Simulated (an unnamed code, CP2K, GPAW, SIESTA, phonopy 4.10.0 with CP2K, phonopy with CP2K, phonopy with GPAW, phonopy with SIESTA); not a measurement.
# YTi (Pm-3m): frozen phonons in the unit cell, part 3 of 3

Aim: the zone-centre modes of YTi (Pm-3m) from the forces on displaced atoms, in more than one program.

unnamed code; DFT PBEsol, scalar-relativistic, plane waves, PAW (first level; the others are named where they enter).

So far, highest optical zone-centre mode (no LO-TO term) (cm⁻¹): step 5 (reference phonons by linear response, PBEsol) 199; step 8 (force constants by phonopy, GPAW LDA (own cell)) 204; step 11 (force constants by phonopy, SIESTA PBEsol DZP) 193.

The structure was built from a prototype and need not be the compound's stable phase.

## 14. From forces to phonons, CP2K PBEsol DZVP-MOLOPT-SR-GTH

Level of this step: DFT PBEsol, Gaussian and plane waves, DZVP-MOLOPT-SR-GTH basis, GTH pseudopotentials (phonopy 4.10.0 with CP2K).

phonons.py reads:

```python
import numpy as np
import phonopy

ph = phonopy.load('phonopy_disp.yaml', produce_fc=False, is_nac=False)
f = np.load('forces.npy')
ph.forces = f - f.mean(axis=1, keepdims=True)
ph.produce_force_constants()
ph.symmetrize_force_constants()
ph.run_qpoints([[0, 0, 0]])
print('THz', np.round(ph.qpoints.frequencies[0], 3))
ph.set_irreps([0, 0, 0], degeneracy_tolerance=0.05)
ph.show_irreps()
```

Command:

```console
$ python phonons.py
```

Output:

```text
THz [-0. -0.  0.  6.  6.  6.]

-------------------------------
  Irreducible representations
-------------------------------
q-point: [0. 0. 0.]
Point group: m-3m
Point group at q-point: m-3m

Original rotation matrices:

     1         2         3         4         5         6
 --------  --------  --------  --------  --------  --------
  1  0  0  -1  0  0   0 -1  0   0  1  0  -1  0  0   1  0  0
  0  1  0   0 -1  0   1  0  0  -1  0  0   0 -1  0   0  1  0
  0  0  1   0  0 -1   0  0  1   0  0 -1   0  0  1   0  0 -1

     7         8         9        10        11        12
 --------  --------  --------  --------  --------  --------
[...]
13        14        15        16        17        18
 --------  --------  --------  --------  --------  --------
[...]
37        38        39        40        41        42
[...]
43        44        45        46        47        48
[...]
Transformation matrix:

 1.000  0.000  0.000
 0.000  1.000  0.000
 0.000  0.000  1.000

Rotation matrices after transformation matrix:

[...]
C4        S4       C4^2       sgh       C2        sgd
[...]
C4^2       sgh       C2        sgd       C3        S6
[...]
C2        sgd       C3        S6        C4        S4
[...]
C3        S6        C2        sgd       C3        S6
[...]
C4        S4        C3        S6        C4        S4
[...]
C3        S6        C2        sgd       C3        S6
 --------  --------  --------  --------  --------  --------
[...]
C2        sgd       C3        S6        C4        S4
 --------  --------  --------  --------  --------  --------
[...]
0  0 -1   0  0  1   0  0 -1   0  0  1   0  0 -1   0  0  1
  0 -1  0   0  1  0  -1  0  0   1  0  0   0  1  0   0 -1  0

Character table:

  1 (   0.000): T1u
    ( 3,   0.0) ( 3, 180.0) ( 1,   0.0) ( 1, 180.0) ( 1, 180.0) ( 1,   0.0)
    ( 1,   0.0) ( 1, 180.0) ( 1, 180.0) ( 1,   0.0) ( 1, 180.0) ( 1,   0.0)
    ( 1, 180.0) ( 1,   0.0) ( 1, 180.0) ( 1,   0.0) ( 0,   0.0) ( 0,   0.0)
[...]
4 (   6.000): T1u
[...]
( 0,   0.0) ( 0,   0.0) ( 1, 180.0) ( 1,   0.0) ( 0,   0.0) ( 0,   0.0)
    ( 1, 180.0) ( 1,   0.0) ( 0,   0.0) ( 0,   0.0) ( 1,   0.0) ( 1, 180.0)
```

Worked out from the results:

* highest optical zone-centre mode (no LO-TO term): 200.1 cm⁻¹
* lowest optical zone-centre mode: 200.1 cm⁻¹

No LO-TO term; unit eigenvectors of the mass-weighted matrix. Modes at Γ, with each element's share of the kinetic energy:

| mode | frequency (cm⁻¹) | symmetry | Ti % | Y % |
| --- | --- | --- | --- | --- |
| 1 | 0.0 | T1u | 35 | 65 |
| 2 | 0.0 | T1u | 35 | 65 |
| 3 | 0.0 | T1u | 35 | 65 |
| 4 | 200.1 | T1u | 65 | 35 |
| 5 | 200.1 | T1u | 65 | 35 |
| 6 | 200.1 | T1u | 65 | 35 |

The highest optical mode goes from 199.2 cm⁻¹ in the first level to 200.1 cm⁻¹ in the same cell.

## 15. The two compared: unnamed-code PBEsol and CP2K PBEsol DZVP-MOLOPT-SR-GTH 700

Modes are paired by rank here, not by symmetry.

Worked out from the results:

```
root-mean-square difference : 0.91 cm⁻¹
largest difference          : 0.91 cm⁻¹
```

Mode numbers are those of the first run; the acoustic modes at Γ are left out. Frequencies side by side, by row:

| q (reciprocal lattice) | mode | unnamed-code PBEsol (cm⁻¹) | CP2K PBEsol DZVP-MOLOPT-SR-GTH 700 (cm⁻¹) |
| --- | --- | --- | --- |
| 0 0 0 | 4 | 199.2 | 200.1 |
| 0 0 0 | 5 | 199.2 | 200.1 |
| 0 0 0 | 6 | 199.2 | 200.1 |

The largest difference on the solved modes is 0.91 cm⁻¹, 0.46 % of the first level's highest frequency.

## 16. The ladder

Results are set side by side.

Optical modes at the zone centre, no LO-TO term. Levels:

| level | volume (Å³/atom) | highest (cm⁻¹) | median (cm⁻¹) | lowest optical (cm⁻¹) | imaginary modes | CPU time (s) |
| --- | --- | --- | --- | --- | --- | --- |
| unnamed-code PBEsol | 22.76 | 199.2 | 199.2 | 199.2 | 0 | 21.7 |
| GPAW LDA 400 (own cell) | 21.56 | 204.1 | 204.1 | 204.1 | 0 | – |
| SIESTA PBEsol DZP | 22.76 | 192.6 | 192.6 | 192.6 | 0 | – |
| CP2K PBEsol DZVP-MOLOPT-SR-GTH 700 | 22.76 | 200.1 | 200.1 | 200.1 | 0 | – |

The highest mode spans 192.6 to 204.1 cm⁻¹ over the rows.

## 17. Results

```
space group after relaxation                                        : Pm-3m
volume per atom                                                     : 22.8 Å³
highest and lowest optical mode, unnamed-code PBEsol                      : 199 and 199 cm⁻¹
highest and lowest optical mode, GPAW LDA 400 (own cell)            : 204 and 204 cm⁻¹
highest and lowest optical mode, SIESTA PBEsol DZP                  : 193 and 193 cm⁻¹
highest and lowest optical mode, CP2K PBEsol DZVP-MOLOPT-SR-GTH 700 : 200 and 200 cm⁻¹
highest optical zone-centre mode (no LO-TO term) (first level)      : 199.2 cm⁻¹
```

In words: With unnamed-code PBEsol the optical modes of YTi at the zone centre lie at 199 cm⁻¹, so it is stable at Γ. In the first level's cell, CP2K PBEsol DZVP-MOLOPT-SR-GTH 700 misses unnamed-code PBEsol by 0.46 %, and SIESTA PBEsol DZP, the farthest, misses it by 3.3 % of its highest frequency (root mean square). Each in its own relaxed cell, GPAW LDA 400 misses unnamed-code PBEsol by 2.5 % of its highest frequency (root mean square). Of the further levels GPAW LDA 400 (own cell) and CP2K PBEsol DZVP-MOLOPT-SR-GTH 700 stand closest, 2.0 % apart by the same measure. The cell of GPAW LDA 400 differs by 5.3 % in volume, so its closeness in frequency holds a cancellation. Where modes are paired by rank, a crossing of modes can hide larger changes than these shares show. No row of the table has an imaginary mode at the zone centre; other wavevectors were not solved. These are harmonic frequencies at zero temperature: anharmonic shifts and linewidths and thermal expansion are left out. In a metal the frequencies hang on the k mesh and the smearing, most of all near Kohn anomalies. The runs are without spin polarisation, although the cell has an odd electron count or an open d or f shell, so a magnetic state was not tested. The structure is a hypothetical one, built on a prototype. The electrons are smeared by 0.0999611 and 0.1 eV in the forces, which acts like an electron temperature; in a metal or semimetal, modes can move by several per cent with it and with the k mesh.

Wall times in the study that this comes from, which may hold more runs than are used here (PBEsol, YTi, 2 atoms), all on 2 threads of Arm Neoverse V1, shared host:

| program | run | k-mesh | cutoff | basis | supercell | runs | wall time |
| --- | --- | --- | --- | --- | --- | --- | --- |
| unnamed code | SCF | 6×6×6 | 420 eV | – | – | 1 | 0.81 s |
| unnamed code | cell relaxation | 10×10×10 | 420 eV | – | – | 2 | 4.2 to 5.4 s each |
| unnamed code | DFPT phonons | 10×10×10 | 420 eV | – | – | 1 | 11 s |

[Host names and launcher messages were left out of these logs when they were recorded.]

[Logs are printed without paths, hosts, clocks, repeated set-up lines and the standing remarks that a program may print on its own settings, such as how far it seeks lower states.]

[Hosts, paths, dates, database ids (printed as entryN), source tags and the programs' standing remarks are cut or masked in the printed files.]
